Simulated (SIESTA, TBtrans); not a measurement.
# 17 atomic layers of InAs(001), As-terminated, between W(100) leads (relaxed at zero bias, lead layers held): electron transport, part 2 of 3

Which level of theory is enough for the transmission of 17 atomic layers of InAs(001), As-terminated, between W(100) leads (relaxed at zero bias, lead layers held)? The current runs along the third cell vector; the first and last atoms are layers of the leads.

SIESTA 5.4.2 and TBtrans 5.4.2; PBE, numerical atomic orbitals (DZP), PseudoDojo norm-conserving files converted to PSML; other levels are named step by step (the session's first sound run).

So far. Step 2 (Relaxing the channel): The path lists 9 of the run's 10 geometries; the energy of the last one is missing from the table. From the first geometry to the last the energy changes by -1.35 eV. Step 3 (Bulk run of the lead): SIESTA lists orbital radii in bohr. The longest on the lead's atoms, 6.68 bohr, is 3.54 Å, so two such orbitals overlap up to 7.07 Å; the nearest atoms of layers two apart are 8.26 Å apart.

## (4) Self-consistent junction, 0 V, case PBE, DZP, periodic

This step: PBE, numerical atomic orbitals (DZP), PseudoDojo norm-conserving files converted to PSML; periodic run of the junction (SIESTA 5.4.2).

System of this step: 17 atomic layers of InAs(001), As-terminated, between W(100) leads as built, then relaxed. The cell holds 43 atoms: 26 W, 9 As and 8 In. Cell: a = 4.497 Å, b = 4.497 Å, c = 46.859 Å, α = 90.0°, β = 90.0°, γ = 90.0°. Regions: left electrode layer, 8 atoms (8 W); scattering region, 27 atoms (10 W, 9 As and 8 In); right electrode layer, 8 atoms (8 W). The structure's axis is c.

The junction runs as a periodic cell, and its Hamiltonian is saved for the transmission.

Input file DEV.fdf:

```
SystemLabel DEV
NumberOfAtoms 43
NumberOfSpecies 3
%block ChemicalSpeciesLabel
  1 74 W
  2 33 As
  3 49 In
%endblock ChemicalSpeciesLabel
LatticeConstant 1.0 Ang
%block LatticeVectors
  4.497199 0.000000 0.000000
  0.000000 4.497199 0.000000
  0.000000 0.000000 46.858923
%endblock LatticeVectors
AtomicCoordinatesFormat Ang
%block AtomicCoordinatesAndAtomicSpecies
  0.000000 0.000000 0.795000 1
  2.248600 2.248600 0.795000 1
  2.248600 0.000000 2.385000 1
  0.000000 2.248600 2.385000 1
  0.000000 0.000000 3.975000 1
  2.248600 2.248600 3.975000 1
  2.248600 0.000000 5.565000 1
  0.000000 2.248600 5.565000 1
  0.000000 0.000000 7.136070 1
  2.248600 2.248600 7.213554 1
  2.248600 0.000000 8.719605 1
  0.000000 2.248600 8.674522 1
  0.000000 0.000001 10.100531 2
  2.248600 -0.000002 12.024083 3
  2.248600 2.248598 13.572596 2
  0.000000 2.248600 15.117721 3
  0.000000 0.000000 16.606049 2
  2.248600 0.000000 18.119324 3
  2.248600 2.248600 19.619692 2
  0.000000 2.248600 21.131693 3
  0.000000 0.000000 22.642164 2
  2.248600 0.000000 24.144620 3
  2.248600 2.248600 25.650614 2
  0.000000 2.248599 27.144275 3
  0.000000 -0.000000 28.649766 2
  2.248600 0.000000 30.143900 3
  2.248600 2.248600 31.693235 2
  0.000000 2.248600 33.239744 3
  0.000000 0.000000 35.162558 2
  2.248600 0.000000 36.593825 1
  0.000000 2.248600 36.546603 1
  0.000001 0.000000 38.134789 1
  2.248600 2.248600 38.054349 1
  2.248600 0.000000 39.712542 1
  0.000000 2.248600 39.719334 1
  0.000000 0.000000 41.293923 1
  2.248600 2.248600 41.293923 1
  2.248600 0.000000 42.883923 1
  0.000000 2.248600 42.883923 1
  0.000000 0.000000 44.473923 1
  2.248600 2.248600 44.473923 1
  2.248600 0.000000 46.063923 1
  0.000000 2.248600 46.063923 1
%endblock AtomicCoordinatesAndAtomicSpecies
XC.Functional GGA
XC.Authors PBE
PAO.BasisSize DZP
PAO.EnergyShift 0.01 Ry
PAO.SplitNorm 0.15
Mesh.Cutoff 300 Ry
ElectronicTemperature 300 K
Spin non-polarized
MaxSCFIterations 200
SCF.MustConverge true
SCF.DM.Tolerance 0.0001
SCF.H.Tolerance 0.001 eV
SCF.Mixer.Method Pulay
SCF.Mixer.Weight 0.05
SCF.Mixer.History 10
WriteMullikenPop 1
%block kgrid.MonkhorstPack
  6 0 0 0.0
  0 6 0 0.0
  0 0 2 0.0
%endblock kgrid.MonkhorstPack
%block TS.Elecs
  Left
  Right
%endblock TS.Elecs
%block TS.Elec.Left
  HS ELEC.TSHS
  DM-init bulk
  chemical-potential Left
  semi-inf-direction -A3
  electrode-position 1
  bulk true
  Eta 0.0001 eV
  Out-of-core true
  tbt.Out-of-core false
%endblock TS.Elec.Left
%block TS.Elec.Right
  HS ELEC.TSHS
  DM-init bulk
  chemical-potential Right
  semi-inf-direction +A3
  electrode-position end -1
  bulk true
  Eta 0.0001 eV
  Out-of-core true
  tbt.Out-of-core false
%endblock TS.Elec.Right
%block TS.ChemPots
  Left
  Right
%endblock TS.ChemPots
%block TS.ChemPot.Left
  mu V/2
  contour.eq
    begin
      C-Left
      T-Left
    end
%endblock TS.ChemPot.Left
%block TS.Contour.C-Left
  part circle
  from -100.0 eV + V/2 to -10 kT + V/2
  points 40
  method g-legendre
%endblock TS.Contour.C-Left
%block TS.Contour.T-Left
  part tail
  from prev to inf
  points 10
  method g-fermi
%endblock TS.Contour.T-Left
%block TS.ChemPot.Right
  mu -V/2
  contour.eq
    begin
      C-Right
      T-Right
    end
%endblock TS.ChemPot.Right
%block TS.Contour.C-Right
  part circle
  from -100.0 eV - V/2 to -10 kT - V/2
  points 40
  method g-legendre
%endblock TS.Contour.C-Right
%block TS.Contour.T-Right
  part tail
  from prev to inf
  points 10
  method g-fermi
%endblock TS.Contour.T-Right
TS.Elecs.Neglect.Principal true
TS.Contours.Eq.Pole 2.5 eV
%block TS.Contours.nEq
  neq
%endblock TS.Contours.nEq
%block TS.Contour.nEq.neq
  part line
  from -|V|/2 - 5 kT to |V|/2 + 5 kT
  delta 0.02 eV
  method mid-rule
%endblock TS.Contour.nEq.neq
Diag.ParallelOverK true
SaveElectrostaticPotential true
DM.UseSaveDM true
SolutionMethod diagon
TS.HS.Save true
```

On the command line:

```sh
> OMP_NUM_THREADS=1 mpirun -n 4 siesta DEV.fdf > periodic.scf0.out
```

Output:

```text
[set-up: chosen lines alone; mixer, timer, moment and ruler lines and repeats of a warning are left out throughout]
                           *  WELCOME TO SIESTA  *
reinit: Reading from file DEV.fdf
reinit: System Label: DEV
Semicore shell(s) with  8 electrons included in the valence for W
Semicore shell(s) with 10 electrons included in the valence for As
Semicore shell(s) with 10 electrons included in the valence for In
# WARNING: This information might be incomplete!
siesta: System type = bulk
initatomlists: Number of atoms, orbitals, and projectors:     43   800  1138
redata: Spin configuration                          = none
redata: Mesh Cutoff                                 =   300.0000 Ry
redata: Max. number of SCF Iter                     =      200
Total number of electrons:   603.000000
siesta: k-grid: Number of k-points = 46
Attempting to read DM from file... Failed...
InitMesh: MESH = 48 x 48 x 500 = 1152000
InitMesh: Mesh cutoff (required, used) =   300.000   314.672 Ry
[...]
iscf     Eharris(eV)        E_KS(eV)     FreeEng(eV)     dDmax    Ef(eV) dHmax(eV)
   scf:    1   -93546.862717   -93903.934407   -93903.961900  1.383716 -2.377524 83.760888
   scf:    2   -51315.955319   -80665.597850   -80665.664299  1.100139 -3.630021815.864610
   scf:    3   -92446.078211   -94004.885836   -94004.920954  1.127922 -2.587986 54.235691
   scf:    4   -94050.594838   -94034.590793   -94034.625754  0.058881 -2.661777 32.735662
   scf:    5   -94045.091602   -94042.573647   -94042.606032  0.046777 -2.688983 25.811548
   scf:    6   -94054.110985   -94048.879382   -94048.909330  0.024817 -2.756660 21.277014
   scf:    7   -94063.197057   -94059.217102   -94059.253927  0.092203 -2.945222  5.104094
   scf:    8   -94050.626259   -94060.078139   -94060.107109  0.199454 -3.331910 15.187049
   scf:    9   -94056.597839   -94064.008828   -94064.039618  0.066883 -3.361929 10.311132
   scf:   10   -94065.824504   -94065.065326   -94065.098306  0.028719 -3.369295  8.613997
   scf:   11   -94063.417462   -94065.809683   -94065.843201  0.043731 -3.364490  4.537463
   scf:   12   -94066.045717   -94065.942775   -94065.976473  0.005305 -3.366438  4.760501
   scf:   13   -94066.182464   -94066.453648   -94066.488319  0.017059 -3.363660  0.967136
   scf:   14   -94066.402065   -94066.467796   -94066.502206  0.005411 -3.364235  1.105653
   scf:   15   -94066.457808   -94066.487258   -94066.521947  0.006596 -3.379172  0.615613
   scf:   16   -94066.497553   -94066.495467   -94066.530143  0.002329 -3.378882  0.126580
   scf:   17   -94066.497321   -94066.497008   -94066.531846  0.002250 -3.382128  0.157585
   scf:   18   -94066.497364   -94066.497312   -94066.532179  0.000547 -3.382672  0.045587
   scf:   19   -94066.497546   -94066.497459   -94066.532356  0.000600 -3.381842  0.029995
   scf:   20   -94066.497559   -94066.497523   -94066.532448  0.000402 -3.381712  0.024800
   scf:   21   -94066.497649   -94066.497595   -94066.532555  0.000731 -3.381381  0.011166
   scf:   22   -94066.497601   -94066.497601   -94066.532580  0.000453 -3.381455  0.008008
   scf:   23   -94066.497602   -94066.497602   -94066.532583  0.000055 -3.381436  0.004922
   scf:   24   -94066.497610   -94066.497606   -94066.532586  0.000077 -3.381462  0.003661
   scf:   25   -94066.497609   -94066.497608   -94066.532587  0.000030 -3.381413  0.003579
   scf:   26   -94066.497612   -94066.497610   -94066.532588  0.000043 -3.381391  0.002819
   scf:   27   -94066.497619   -94066.497615   -94066.532589  0.000082 -3.381234  0.002572
   scf:   28   -94066.497620   -94066.497617   -94066.532590  0.000062 -3.381165  0.001464
   scf:   29   -94066.497618   -94066.497618   -94066.532590  0.000038 -3.381155  0.000648
SCF Convergence by DM+H criterion
max |DM_out - DM_in|         :     0.0000375825
max |H_out - H_in|      (eV) :     0.0006479762
SCF cycle converged after 29 iterations
[...]
siesta: E_KS(eV) =           -94066.4976
[...]
Max    0.402560    constrained
[...]
siesta: Final energy (eV):
siesta:  Band Struct. =  -17098.235923
siesta:       Kinetic =   42127.123125
siesta:       Hartree =  185129.255706
siesta:         Edftu =       0.000000
siesta:       Eso     =       0.000000
siesta:    Ext. field =       0.000000
siesta:         Exch. =  -20539.480796
siesta:         Corr. =   -1348.931431
siesta:     Bulk bias =       0.000000
siesta:   Exch.-corr. =  -21888.412227
siesta:  Ion-electron = -414984.709953
siesta:       Ion-ion =  115550.245730
siesta:       Ekinion =       0.000000
siesta: D3 dispersion =       0.000000
siesta:         Total =  -94066.497618
siesta:         Fermi =      -3.381155
[...]
WARNING: BASIS_ENTHALPY and BASIS_HARRIS_ENTHALPY files are deprecated. They will be removed in future releases.
[...]
Job completed
Job completed
```

Wall time 13 min (4 MPI ranks of Arm Neoverse V1, shared host); peak memory 2 GiB.

Numbers from this step:

| Quantity | Value |
| --- | --- |
| free energy | -94066.5326 eV |
| Fermi energy | -3.381 eV |
| orbitals | 800 |
| lead step | 0.05761 eV |

This run is periodic; the leads' self-energies come in only at the next step. Counted from each run's Fermi level, the end layer's on-site energies lie 0.058 eV from those of the bulk electrode, a step that scatters a little. The largest force on an atom between the electrode layers is 0.38 eV/Å.

## (5) T(E) at 0 V, case PBE, DZP, periodic

This step: PBE, numerical atomic orbitals (DZP), PseudoDojo norm-conserving files converted to PSML; Hamiltonian of the periodic cell between leads' self-energies (TBtrans 5.4.2).

With the Hamiltonian fixed, the transmission follows on an energy grid along the real axis; no further self-consistency is needed.

Input file TBT.fdf:

```
TS.Voltage 0 eV
TBT.HS DEV.TSHS
%block TBT.k
  12 0 0 0.0
  0 12 0 0.0
  0 0 1 0.0
%endblock TBT.k
%block TBT.Contour.line
  from -1.02 eV to 1.02 eV
  delta 0.04 eV
  method mid-rule
%endblock TBT.Contour.line
TBT.T.Bulk true
TBT.DOS.Gf true
TBT.T.Eig 0
TBT.Elecs.Eta 0.0001 eV
%include DEV.fdf
```

On the command line:

```sh
> OMP_NUM_THREADS=1 mpirun -n 4 tbtrans TBT.fdf > periodic.tbt0.out
```

Output:

```text
[set-up: chosen lines alone; mixer, timer, moment and ruler lines and repeats of a warning are left out throughout]
                           *  WELCOME TO TBtrans  *
reinit: Reading from file TBT.fdf
reinit: System Label: DEV
tbt: Number of transport k-points = 74
tbt: Electronic temperature (reference)             =  300.0000 K
tbt: No applied bias
tbt:           >> Electrodes <<
tbt: >> Left
tbt:   Chemical shift                               =    0.000000 eV
tbt:   Electronic temperature                       =  300.000000 K
tbt:   Electrode self-energy imaginary Eta          =  0.1000E-03 eV
tbt: >> Right
tbt:   Chemical shift                               =    0.000000 eV
tbt:   Electronic temperature                       =  300.000000 K
tbt:   Electrode self-energy imaginary Eta          =  0.1000E-03 eV
ts:              >> TBtrans contour <<
 Left principal cell is perfect!
 Right principal cell is perfect!
Region (27): [A]-device
  [ 9 -- 35 ]
  [ 1 -- 8 ]
  [ 9 -- 14 ]
  [ 36 -- 43 ]
  [ 28 -- 35 ]
Region (5): [TRI] device region
tbt: [memory] sum of electrode and sparse: 23.336 MB
tbt: Estimated file size of DEV.TBT.nc: 11.571 MB
[...]
Currents (ensure entire Fermi function window):
Left -> Right, V [V] / I [A]:  0.00000     V /  0.00000     A
Left -> Right, V [V] / P [W]:  0.00000     V /  0.00000     W
```

Wall time 6.9 min (4 MPI ranks); peak memory 0.28 GiB.

Numbers from this step:

| Item | Value |
| --- | --- |
| transmission at the Fermi level | 0.01612 |
| open channels of the lead | 2.568 |
| conductance | 0.01764 G₀ |
| conductance per area | 6.76e12 S/m² |

One spin. Table of transmission by energy, zero at the Fermi level:

```csv
energy (eV),transmission
-1.000,0.00797
-0.960,0.0322
-0.920,0.0203
-0.800,0.0402
-0.720,0.0222
-0.600,3.7e-4
-0.520,0.00417
-0.440,0.00698
-0.320,0.00916
-0.240,0.00473
-0.160,0.0230
-0.080,0.0311
-0.040,0.0202
0.000,0.0161
0.040,0.0187
0.160,0.00533
0.240,0.00602
0.320,0.00427
0.440,0.0208
0.520,0.0250
0.600,0.0347
0.720,0.0639
0.800,0.122
0.840,0.164
0.920,0.177
1.000,0.253
```

At the mean Fermi level; k in fractions of b1, b2. Transmission by k, the first 40 of 74 rows:

| k1 | k2 | weight | t |
| --- | --- | --- | --- |
| -0.4167 | 0 | 0.01389 | 0.001155 |
| -0.3333 | 0 | 0.01389 | 0.01256 |
| -0.25 | 0 | 0.01389 | 0.04176 |
| -0.1667 | 0 | 0.01389 | 0.03534 |
| -0.08333 | 0 | 0.01389 | 0.003091 |
| 0 | 0 | 0.006944 | 1.39e-6 |
| 0.5 | 0 | 0.006944 | 6.39e-8 |
| -0.4167 | 0.08333 | 0.01389 | 1.29e-4 |
| -0.3333 | 0.08333 | 0.01389 | 0.001816 |
| -0.25 | 0.08333 | 0.01389 | 0.01229 |
| -0.1667 | 0.08333 | 0.01389 | 0.1966 |
| -0.08333 | 0.08333 | 0.01389 | 0.005999 |
| 0 | 0.08333 | 0.01389 | 0.003647 |
| 0.08333 | 0.08333 | 0.01389 | 0.005999 |
| 0.1667 | 0.08333 | 0.01389 | 0.1966 |
| 0.25 | 0.08333 | 0.01389 | 0.01229 |
| 0.3333 | 0.08333 | 0.01389 | 0.001816 |
| 0.4167 | 0.08333 | 0.01389 | 1.29e-4 |
| 0.5 | 0.08333 | 0.01389 | 3.36e-9 |
| -0.4167 | 0.1667 | 0.01389 | 7.26e-8 |
| -0.3333 | 0.1667 | 0.01389 | 5.00e-7 |
| -0.25 | 0.1667 | 0.01389 | 3.92e-6 |
| -0.1667 | 0.1667 | 0.01389 | 0.002382 |
| -0.08333 | 0.1667 | 0.01389 | 0.2397 |
| 0 | 0.1667 | 0.01389 | 0.04459 |
| 0.08333 | 0.1667 | 0.01389 | 0.2397 |
| 0.1667 | 0.1667 | 0.01389 | 0.002382 |
| 0.25 | 0.1667 | 0.01389 | 3.92e-6 |
| 0.3333 | 0.1667 | 0.01389 | 5.00e-7 |
| 0.4167 | 0.1667 | 0.01389 | 7.26e-8 |
| 0.5 | 0.1667 | 0.01389 | 2.16e-13 |
| -0.4167 | 0.25 | 0.01389 | 1.25e-7 |
| -0.3333 | 0.25 | 0.01389 | 4.89e-8 |
| -0.25 | 0.25 | 0.01389 | 1.31e-8 |
| -0.1667 | 0.25 | 0.01389 | 6.72e-6 |
| -0.08333 | 0.25 | 0.01389 | 0.01796 |
| 0 | 0.25 | 0.01389 | 0.04047 |
| 0.08333 | 0.25 | 0.01389 | 0.01796 |
| 0.1667 | 0.25 | 0.01389 | 6.72e-6 |
| 0.25 | 0.25 | 0.01389 | 1.31e-8 |

Mulliken DOS an atom, one spin over height of the atomic layer and energy from the Fermi level.

log10 of the mean of each cell in states/eV. Values, 12 rows by 16 columns:
```
-0.3 -0.6 -0.7 -0.7 -0.8 -0.9 -0.9 -0.9 -0.9 -0.9 -0.9 -0.7 -0.7 -0.7 -0.3  0.5
-0.4 -0.5 -0.7 -0.8 -1.0 -1.0 -1.1 -1.1 -1.1 -1.0 -1.0 -0.8 -0.7 -0.6 -0.3  0.5
-0.4 -0.6 -0.8 -1.1 -1.2 -1.3 -1.3 -1.3 -1.3 -1.3 -1.3 -1.1 -0.8 -0.7 -0.3  0.5
-0.4 -0.5 -0.8 -1.2 -1.4 -1.6 -1.6 -1.6 -1.6 -1.6 -1.5 -1.2 -0.8 -0.6 -0.2  0.8
-0.5 -0.5 -0.8 -1.3 -1.6 -1.9 -2.1 -2.1 -2.1 -2.0 -1.8 -1.4 -0.9 -0.6 -0.2  0.7
-0.6 -0.5 -0.8 -1.1 -1.4 -1.7 -1.9 -2.0 -1.8 -1.8 -1.3 -1.1 -0.8 -0.6 -0.1  0.8
-0.5 -0.5 -0.6 -0.9 -1.1 -1.4 -1.5 -1.6 -1.6 -1.4 -1.1 -0.9 -0.6 -0.6 -0.2  0.8
-0.6 -0.6 -0.8 -1.1 -1.3 -1.6 -1.6 -1.6 -1.7 -1.5 -1.3 -1.1 -0.7 -0.7  0.0  1.0
-0.3 -0.3 -0.7 -1.0 -1.5 -1.9 -2.0 -2.0 -2.1 -1.9 -1.6 -1.3 -0.9 -0.3  0.1  0.7
-0.3 -0.4 -1.0 -1.3 -1.7 -2.0 -2.1 -2.1 -2.2 -2.0 -1.7 -1.5 -1.0 -0.4  0.0  0.1
-0.4 -0.6 -1.1 -1.3 -1.1 -1.1 -1.0 -0.9 -1.1 -1.0 -1.0 -1.3 -1.0 -0.6 -0.2  0.2
-0.5 -0.8 -1.2 -1.2 -1.0 -1.1 -1.0 -0.9 -1.1 -1.1 -1.1 -1.2 -1.2 -1.0 -0.4  0.4
```
Columns: height of the atomic layer (Å) from 7.17 to 39.7 (not evenly spaced); rows upwards: energy from the Fermi level (eV) from -1 to 1.

One spin. Open channels of the lead against energy, zero at the Fermi level:

energy (eV), open channels of the lead and a bar from the least value:
```
   -1.000       2.68 ######
   -0.960       2.68 ######
   -0.880       2.65 ######
   -0.840       2.65 ######
   -0.800       2.54 ####
   -0.720       2.49 ####
   -0.680       2.46 ###
   -0.640       2.43 ###
   -0.560       2.46 ###
   -0.520       2.49 ####
   -0.440       2.35 ##
   -0.400       2.29 #
   -0.360       2.24 #
   -0.280       2.18 
   -0.240       2.29 #
   -0.200       2.32 ##
   -0.120       2.32 ##
   -0.080       2.37 ##
   -0.040       2.33 ##
    0.000       2.57 #####
    0.040       2.60 #####
    0.080       2.60 #####
    0.120       2.68 ######
    0.200       2.87 ########
    0.240       2.93 #########
    0.280       3.21 ############
    0.360       3.23 #############
    0.400       3.37 ##############
    0.440       3.60 #################
    0.520       3.62 #################
    0.560       3.61 #################
    0.640       3.82 ####################
    0.680       4.21 ########################
    0.720       4.22 ########################
    0.800       4.44 ###########################
    0.840       4.44 ###########################
    0.880       4.61 #############################
    0.960       4.69 ##############################
    1.000       4.69 ##############################
```

One spin; device region. The density of states, device by energy, zero at the Fermi level; read off at these points:

| energy (eV) | density of states, device (states/eV) |
| --- | --- |
| -1.000 | 9.12 |
| -0.920 | 10.3 |
| -0.800 | 15.8 |
| -0.720 | 7.18 |
| -0.600 | 9.03 |
| -0.520 | 17.1 |
| -0.480 | 52.6 |
| -0.440 | 12.3 |
| -0.320 | 9.82 |
| -0.280 | 85.2 |
| -0.240 | 10.3 |
| -0.200 | 32.0 |
| -0.160 | 27.1 |
| -0.040 | 12.9 |
| 0.000 | 10.4 |
| 0.040 | 27.1 |
| 0.120 | 39.3 |
| 0.160 | 21.7 |
| 0.240 | 22.6 |
| 0.320 | 14.0 |
| 0.400 | 32.7 |
| 0.440 | 18.2 |
| 0.520 | 11.0 |
| 0.600 | 12.1 |
| 0.720 | 13.9 |
| 0.800 | 13.4 |
| 0.920 | 14.5 |
| 1.000 | 13.9 |

The conductance is 0.0176 G0. The layers next to the electrodes carry up to 7.8 times the density of states of their neighbours, as a mean over the energy window, which a clean join to the bulk electrodes would not give, so these densities of states aren't the junction's own. In two junctions of this kind that were run again with their own Hamiltonian in the electrode layers, the excess vanished and the conductance moved by 4 and 5 % (one of them with a smaller broadening too); single k-points can move more. By hand: With G0 = 2e²/h = 77.48 µS, G = 0.0176 × 77.48 µS = 1.37 µS, a resistance of 732 kΩ a cell. Per area that is a resistance of 0.148 Ω µm². The largest transmission lies at k = (-0.08, 0.17), 0.24.

## (6) Self-consistent junction, 0 V, case basis SZP

This step: PBE, numerical atomic orbitals (SZP), PseudoDojo norm-conserving files converted to PSML; periodic run of the junction (SIESTA 5.4.2).

Changed here: basis SZP. A smaller basis is cheaper as a rule and a larger one more complete; the conductance shows what that is worth. The electrode was run again at this level first.

Changes to DEV.fdf since step 4:

```diff
@@ -62,3 +62,3 @@
 XC.Authors PBE
-PAO.BasisSize DZP
+PAO.BasisSize SZP
 PAO.EnergyShift 0.01 Ry
```

On the command line:

```sh
> OMP_NUM_THREADS=1 mpirun -n 4 siesta DEV.fdf > szp.scf0.out
```

Output:

```text
[...]
initatomlists: Number of atoms, orbitals, and projectors:     43   576  1138
siesta: k-grid: Number of k-points = 46
Attempting to read DM from file... Failed...
InitMesh: MESH = 48 x 48 x 500 = 1152000
[...]
iscf     Eharris(eV)        E_KS(eV)     FreeEng(eV)     dDmax    Ef(eV) dHmax(eV)
[...]
scf:   25   -94059.271156   -94059.271155   -94059.301126  0.000071 -3.368123  0.002040
   scf:   26   -94059.271167   -94059.271161   -94059.301127  0.000056 -3.368023  0.001327
   scf:   27   -94059.271170   -94059.271165   -94059.301127  0.000047 -3.367954  0.001062
   scf:   28   -94059.271172   -94059.271169   -94059.301128  0.000024 -3.367931  0.000872
[...]
SCF Convergence by DM+H criterion
max |DM_out - DM_in|         :     0.0000240765
max |H_out - H_in|      (eV) :     0.0008724897
SCF cycle converged after 28 iterations
siesta:         Total =  -94059.271169
siesta:         Fermi =      -3.367931
Job completed
```

The job ended after 5.5 min (4 MPI ranks; peak memory 1.6 GiB).

Numbers from this step:

| Item | Value |
| --- | --- |
| free energy | -94059.3011 eV |
| Fermi energy | -3.368 eV |
| orbitals | 576 |
| lead step | 0.06044 eV |

Counted from each run's Fermi level, the end layer's on-site energies lie 0.060 eV from those of the bulk electrode, a step that scatters a little. The largest force on an atom between the electrode layers is 0.43 eV/Å.

(Part 2 of 3 ends here.)

[Logs are printed without paths, hosts, clocks, repeated set-up lines and the standing remarks that a program may print on its own settings, such as how far it seeks lower states.]

[Hosts, paths, dates, database ids (printed as entryN), source tags and the programs' standing remarks are cut or masked in the printed files.]

[The hand estimate by Mott's formula is printed only where it lies within 25 % of the full integral.]
